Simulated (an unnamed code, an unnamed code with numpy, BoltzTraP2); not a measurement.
**CdSiN2 (invented, CuAu-ordered zincblende type): deformation potentials from strained cells**

Wanted: volume and shear deformation potentials of CdSiN2 (invented, CuAu-ordered zincblende type), with elastic constants from the same runs. The cell was relaxed beforehand at this level; its volume lies 12.8 % under that of the starting entry.

Calculated with the unnamed code; DFT PBEsol, scalar-relativistic, plane waves, PAW.

Most raw output is cut from this account.

## (1) The structure

It takes space group P-4m2 (No. 115, tetragonal). Conventional cell: a = 3.038 Å, b = 3.038 Å, c = 5.073 Å, α = 90.00°, β = 90.00°, γ = 90.00°. Nearest to Cd lie 4 N at 2.22 Å. Nearest to Si lie 4 N at 1.78 Å. N has 2 Si at 1.78 Å and 2 Cd at 2.22 Å nearest. Farther neighbours and most contacts between anions are not listed.

## (2) Tight relaxation

The runs that follow take small differences, which need a base closer to rest than an ordinary relaxation gives.

File input.yaml:

```yaml
crystal:
  lattice:
    - [3.0375942773, 0.0, 0.0]
    - [0.0, 3.0375942773, 0.0]
    - [0.0, 0.0, 5.0727373573]
  atoms:
    - { symbol: Cd, position: [0.0, 0.0, 0.0] }
    - { symbol: Si, position: [0.5, 0.5, 0.5] }
    - { symbol: "N", position: [0.0, 0.5, 0.3179808497] }
    - { symbol: "N", position: [0.5, 0.0, 0.6820191503] }
kpoints:
  mp_grid: { grid: [10, 10, 6] }
hamiltonian:
  xc: pbesol
scf:
  occupations: { method: fixed }
output:
  forces: true
  stress: true
  eigenvalues: true
relax:
  adjacent_minimum: "off"
  f_tol: 0.001
  max_steps: 60
  cell: { stress_tol: 0.01 }
```

Run with:

```sh
> dft run input.yaml --threads 2 --pin off --max-ram 5120MiB --backend cpu --events-out ev --progress --plain --runs-dir out
```

The job ended after 11 s (2 threads of Arm Neoverse V2, shared host; peak memory 0.4 GiB).

Little changed from the start: no atom moved by 0.005 Å and no cell edge by 0.1 %.

Numbers from this step:

* free energy: -9564.5154 eV
* pressure: -0.003122 GPa
* energy per atom: -2391.1288 eV
* volume per atom: 11.70 Å³
* VBM k: 0, -0.5, -0.5
* CBM k: 0, 0, 0
* gap on the ground-state mesh: 1.170 eV
* direct gap on the ground-state mesh: 1.189 eV

## (3) Curvature at the band edges

Central differences along 13 directions give the curvature at each extremum. Two step lengths are used, which the caption names.

File input.yaml:

```yaml
crystal:
  lattice:
    - [3.037637888, 0.0, 0.0]
    - [0.0, 3.037637888, 0.0]
    - [0.0, 0.0, 5.072272005]
  atoms:
    - { symbol: Cd, position: [0.0, 0.0, 0.0] }
    - { symbol: Si, position: [0.5, 0.5, 0.5] }
    - { symbol: "N", position: [0.0, 0.5, 0.3179772032] }
    - { symbol: "N", position: [0.5, 0.0, 0.6820227968] }
kpoints:
  mp_grid: { grid: [10, 10, 6] }
hamiltonian:
  xc: pbesol
scf:
  occupations: { method: gaussian, width: 0.01 }
  n_extra_bands: 10
output:
  eigenvalues: true
  eigenstates:
    kpoints:
      - [0.0, 0.0, 0.0]
      - [0.003867641, 0.0, 0.0]
      - [0.0, 0.003867641, 0.0]
      - [0.0, 0.0, 0.006458217]
      - [0.002734835, 0.002734835, 0.0]
      - [0.002734835, -0.002734835, 0.0]
      - [0.002734835, 0.0, 0.004566649]
      - [0.002734835, 0.0, -0.004566649]
      [... 151 more points cut here ...]
checkpoint:
  read: start.run
  write: ck
  compress: false
  write_wavefunctions: false
  write_every: 100000
```

It took 10 s on 2 threads; peak memory 0.39 GiB; 20 s of CPU time.

This step gave:

```yaml
gap: 1.170 eV
least_direct_gap_at_the_extrema: 1.189 eV
```

Principal masses from central differences at 0.008 and 0.03 1/Å; none where several bands meet, where no mass tensor could be fitted or where the gap at the point is too small for a parabola. Band extrema:

```
      band  point  k1    k2    k3  valleys in the zone  degeneracy  E - E_VBM (eV)  direct gap there (eV)  m1 (m_e)  m2 (m_e)  m3 (m_e)  DOS mass of one valley (m_e)  conductivity mass (m_e)  non-parabolicity (1/eV)
conduction      Γ   0     0     0                    1           1            1.17                  1.189     0.178     0.178     0.348                         0.223                    0.213                        -
   valence      R   0  -0.5  -0.5                    2           1               0                  3.229     0.973      3.56      4.98                          2.58                     1.99                        -
   valence      Γ   0     0     0                    1           2         -0.0192                  1.189         -         -         -                             -                        -                        -
```

The refined gap is 1.170 eV, within a few meV of the value on the ground-state mesh.

## (4) Strained cell: uniform, +0.5 %

Uniform scaling of the cell gives the volume potentials and the stiffness against it.

The cell differs from the one that the last finished run ended in (a 3.038 → 3.053 Å, b 3.038 → 3.053 Å, c 5.072 → 5.098 Å).

File input.yaml:

```yaml
crystal:
  lattice:
    - [3.0528260774, 0.0, 0.0]
    - [0.0, 3.0528260774, 0.0]
    - [0.0, 0.0, 5.0976333651]
  atoms:
    - { symbol: Cd, position: [0.0, 0.0, 0.0] }
    - { symbol: Si, position: [0.5, 0.5, 0.5] }
    - { symbol: "N", position: [0.0, 0.5, 0.3179772032] }
    - { symbol: "N", position: [0.5, 0.0, 0.6820227968] }
kpoints:
  mp_grid: { grid: [8, 8, 4] }
hamiltonian:
  xc: pbesol
scf:
  occupations: { method: gaussian, width: 0.01 }
  n_extra_bands: 7
output:
  forces: true
  stress: true
  eigenvalues: true
  eigenstates: { kpoints: [[0.0, 0.0, 0.0], [0.0, 0.5, 0.5], [0.5, 0.0, 0.5]] }
  write_potential: true
  volumetric_format: npy
relax:
  adjacent_minimum: "off"
  f_tol: 0.002
  max_steps: 30
```

Run time: 6.8 s. Hardware: 2 threads; peak memory 0.37 GiB.

Hardly anything moved in the relaxation; the energy changed by under 0.2 meV an atom.

A gap read on the k-mesh alone can miss the band edges.

From the run's Fermi level; bands 1 to 17 are filled. Levels at the listed points:

```
 k1   k2   k3  band 15 (eV)  band 16 (eV)  band 17 (eV)  band 18 (eV)  band 19 (eV)  band 20 (eV)
  0    0    0        -3.009        -0.565        -0.565         0.542         3.674         5.606
  0  0.5  0.5        -2.383        -1.907       -0.5421         2.616         3.422         5.515
0.5    0  0.5        -2.383        -1.907       -0.5421         2.616         3.422         5.515
```

The pressure is -2.77 GPa.

## (5) Strained cell: uniform, -0.5 %

The opposite sign, so that central differences cancel the even orders.

The cell differs from the one that the last finished run ended in (a 3.053 → 3.022 Å, b 3.053 → 3.022 Å, c 5.098 → 5.047 Å).

Edit input.yaml of step 4 so:

```diff
@@ -2,5 +2,5 @@
   lattice:
-    - [3.0528260774, 0.0, 0.0]
-    - [0.0, 3.0528260774, 0.0]
-    - [0.0, 0.0, 5.0976333651]
+    - [3.0224496985, 0.0, 0.0]
+    - [0.0, 3.0224496985, 0.0]
+    - [0.0, 0.0, 5.046910645]
   atoms:
```

It took 6.6 s on 2 threads; peak memory 0.37 GiB.

No atom moved by 0.005 Å in the relaxation.

From the run's Fermi level; bands 1 to 17 are filled. Levels at the listed points:

```
 k1   k2   k3  band 15 (eV)  band 16 (eV)  band 17 (eV)  band 18 (eV)  band 19 (eV)  band 20 (eV)
  0    0    0         -3.16       -0.6436       -0.6436        0.6274         3.698         5.751
  0  0.5  0.5        -2.496        -2.036       -0.6274         2.672         3.527         5.614
0.5    0  0.5        -2.496        -2.036       -0.6274         2.672         3.527         5.614
```

The pressure is 2.96 GPa.

## (6) Strained cell: along x, +0.5 %

A stretch along x gives the potentials and stresses for that axis.

The cell differs from the one that the last finished run ended in (a 3.022 → 3.053 Å, b 3.022 → 3.038 Å, c 5.047 → 5.072 Å).

Edit input.yaml of step 5 so:

```diff
@@ -2,5 +2,5 @@
   lattice:
-    - [3.0224496985, 0.0, 0.0]
-    - [0.0, 3.0224496985, 0.0]
-    - [0.0, 0.0, 5.046910645]
+    - [3.0528260774, 0.0, 0.0]
+    - [0.0, 3.037637888, 0.0]
+    - [0.0, 0.0, 5.072272005]
   atoms:
```

Wall time 14 s (2 threads); peak memory 0.4 GiB.

No atom moved by 0.005 Å in the relaxation.

From the run's Fermi level; bands 1 to 17 are filled. Levels at the listed points:

```
 k1   k2   k3  band 15 (eV)  band 16 (eV)  band 17 (eV)  band 18 (eV)  band 19 (eV)  band 20 (eV)
  0    0    0        -3.067       -0.6222       -0.5794        0.5623         3.671         5.634
  0  0.5  0.5        -2.416         -1.95       -0.6081         2.623         3.477           5.5
0.5    0  0.5        -2.435        -1.943       -0.5623         2.646          3.45         5.565
```

## (7) Strained cell: along x, -0.5 %

The cell differs from the one that the last finished run ended in (a 3.053 → 3.022 Å).

Edit input.yaml of step 6 so:

```diff
@@ -2,3 +2,3 @@
   lattice:
-    - [3.0528260774, 0.0, 0.0]
+    - [3.0224496985, 0.0, 0.0]
     - [0.0, 3.037637888, 0.0]
```

Wall time 14 s (2 threads); peak memory 0.4 GiB; 27 s of CPU time.

Hardly anything moved in the relaxation; the energy changed by under 0.2 meV an atom.

From the run's Fermi level; bands 1 to 17 are filled. Levels at the listed points:

```
 k1   k2   k3  band 15 (eV)  band 16 (eV)  band 17 (eV)  band 18 (eV)  band 19 (eV)  band 20 (eV)
  0    0    0        -3.124       -0.6509       -0.6081        0.5837         3.675         5.703
  0  0.5  0.5        -2.486        -2.015       -0.5837         2.641         3.449         5.609
0.5    0  0.5        -2.466        -2.022       -0.6292          2.62         3.476         5.541
```

## (8) Strained cell: along z, +0.5 %

A stretch along z gives the potentials and stresses for that axis.

The cell differs from the one that the last finished run ended in (a 3.022 → 3.038 Å, c 5.072 → 5.098 Å).

Edit input.yaml of step 7 so:

```diff
@@ -2,5 +2,5 @@
   lattice:
-    - [3.0224496985, 0.0, 0.0]
+    - [3.037637888, 0.0, 0.0]
     - [0.0, 3.037637888, 0.0]
-    - [0.0, 0.0, 5.072272005]
+    - [0.0, 0.0, 5.0976333651]
   atoms:
```

Run time: 6.6 s. Hardware: 2 threads; peak memory 0.37 GiB.

From the run's Fermi level; bands 1 to 17 are filled. Levels at the listed points:

```
 k1   k2   k3  band 15 (eV)  band 16 (eV)  band 17 (eV)  band 18 (eV)  band 19 (eV)  band 20 (eV)
  0    0    0        -3.066        -0.593        -0.593        0.5632         3.678         5.675
  0  0.5  0.5        -2.434        -1.978       -0.5632         2.611          3.42         5.558
0.5    0  0.5        -2.434        -1.978       -0.5632         2.611          3.42         5.558
```

## (9) Strained cell: along z, -0.5 %

The same strain reversed: the difference of the two runs gives the linear term.

The cell differs from the one that the last finished run ended in (c 5.098 → 5.047 Å).

Edit input.yaml of step 8 so:

```diff
@@ -4,3 +4,3 @@
     - [0.0, 3.037637888, 0.0]
-    - [0.0, 0.0, 5.0976333651]
+    - [0.0, 0.0, 5.046910645]
   atoms:
```

It took 4.7 s on 2 threads; peak memory 0.37 GiB.

From the run's Fermi level; bands 1 to 17 are filled. Levels at the listed points:

```
 k1   k2   k3  band 15 (eV)  band 16 (eV)  band 17 (eV)  band 18 (eV)  band 19 (eV)  band 20 (eV)
  0    0    0        -3.103       -0.6143       -0.6143        0.6059         3.695         5.682
  0  0.5  0.5        -2.446        -1.963        -0.606         2.677         3.527         5.571
0.5    0  0.5        -2.446        -1.963        -0.606         2.677         3.527         5.571
```

## (10) Deformation potentials

Levels of different cells share no zero. Differences between bands need none; single edges are taken against the potential at the nuclei and a deep semicore band.

This step: DFT PBEsol, scalar-relativistic, plane waves, PAW (unnamed code with numpy post-processing).

Numbers from this step:

| Property | Result |
| --- | --- |
| modulus for uniform scaling (Voigt) | 190.9 GPa |
| conduction volume potential | -6.274 eV, from the deepest semicore band |
| valence volume potential | -0.582 eV, from the deepest semicore band |
| longitudinal constants | 368.9, 368.9, 316.5 GPa, along x, y and z of the run's Cartesian frame, ions relaxed |
| effective acoustic potentials | 5.96, 5.01 eV, electrons and holes, as the scattering model takes them: the volume part, with a shear part where a uniaxial potential or b and d were obtained; below cubic symmetry the r.m.s. over the strain directions that were run, each counted once |
| bulk modulus | 190 GPa |
| volume deformation potential of the gap | -5.691 eV, dE_gap/dlnV |
| pressure coefficient of the gap | 28.6 meV/GPa |

Central differences at +-0.005; hydro per unit volume strain; mean over a degenerate set; potential at the nuclei: smooth potential under a Gaussian of 0.2 Å, mean over atoms; neither reference gives absolute potentials. Deformation, by row:

```
strain        band  point  kx (Å⁻¹)  ky (Å⁻¹)  kz (Å⁻¹)  dE/d(strain), from the electrostatic potential at the nuclei (eV)  the same from the deepest semicore band (eV)  lowest branch less the mean (eV)  highest branch less the mean (eV)
 hydro  conduction      Γ         0         0         0                                                             -4.689                                        -6.274                                 -                                  -
 hydro     valence      R         0    -1.034    -0.619                                                              1.002                                        -0.582                                 -                                  -
    xx  conduction      Γ         0         0         0                                                             -4.383                                         -7.36                                 -                                  -
    xx     valence      R         0    -1.034    -0.619                                                              -4.68                                        -7.657                                 -                                  -
    xx     valence      R    -1.034         0    -0.619                                                              4.448                                         1.471                                 -                                  -
    zz  conduction      Γ         0         0         0                                                             -5.283                                         -4.11                                 -                                  -
    zz     valence      R         0    -1.034    -0.619                                                              3.275                                         4.449                                 -                                  -
```

One per cent more volume, by uniform scaling, moves the gap of 1.17 eV by -57 meV.

## (11) What came out

| Property | Result |
| --- | --- |
| modulus for uniform scaling (Voigt) | 190.9 GPa |
| conduction volume potential | -6.274 eV, from the deepest semicore band |
| valence volume potential | -0.582 eV, from the deepest semicore band |
| longitudinal constants | 368.9, 368.9, 316.5 GPa, along x, y and z of the run's Cartesian frame, ions relaxed |
| effective acoustic potentials | 5.96, 5.01 eV, electrons and holes, as the scattering model takes them: the volume part, with a shear part where a uniaxial potential or b and d were obtained; below cubic symmetry the r.m.s. over the strain directions that were run, each counted once |
| bulk modulus | 190 GPa |
| volume deformation potential of the gap | -5.691 eV, dE_gap/dlnV |
| pressure coefficient of the gap | 28.6 meV/GPa |

**Reading.** The gap changes by -5.69 eV per unit of uniform volume strain, and by 29 meV per GPa of hydrostatic pressure. Uniform shrinking of the cell opens the gap. Differences between bands need no reference. Shifts of a single edge depend on the reference, and neither one used here is absolute. Spin–orbit coupling is left out, which can shift and split bands of the heavier elements. The structure was built on a prototype and is not known to exist; its stability against other structures was not tested. Heavy hole masses rest on level differences of a few meV, which the changing plane-wave count disturbs at this cutoff; they can be off by a quarter. Below cubic symmetry pressure strains the axes unequally, so the pressure coefficient is built from the potentials along the axes and differs from −a/B.

[Launcher and loader lines and one remark on files are left out of these logs.]

[Logs are printed without paths, hosts, clocks, repeated set-up lines and the standing remarks that a program may print on its own settings, such as how far it seeks lower states.]

[Hosts, paths, dates, database ids (printed as entryN), source tags and the programs' standing remarks are cut or masked in the printed files.]
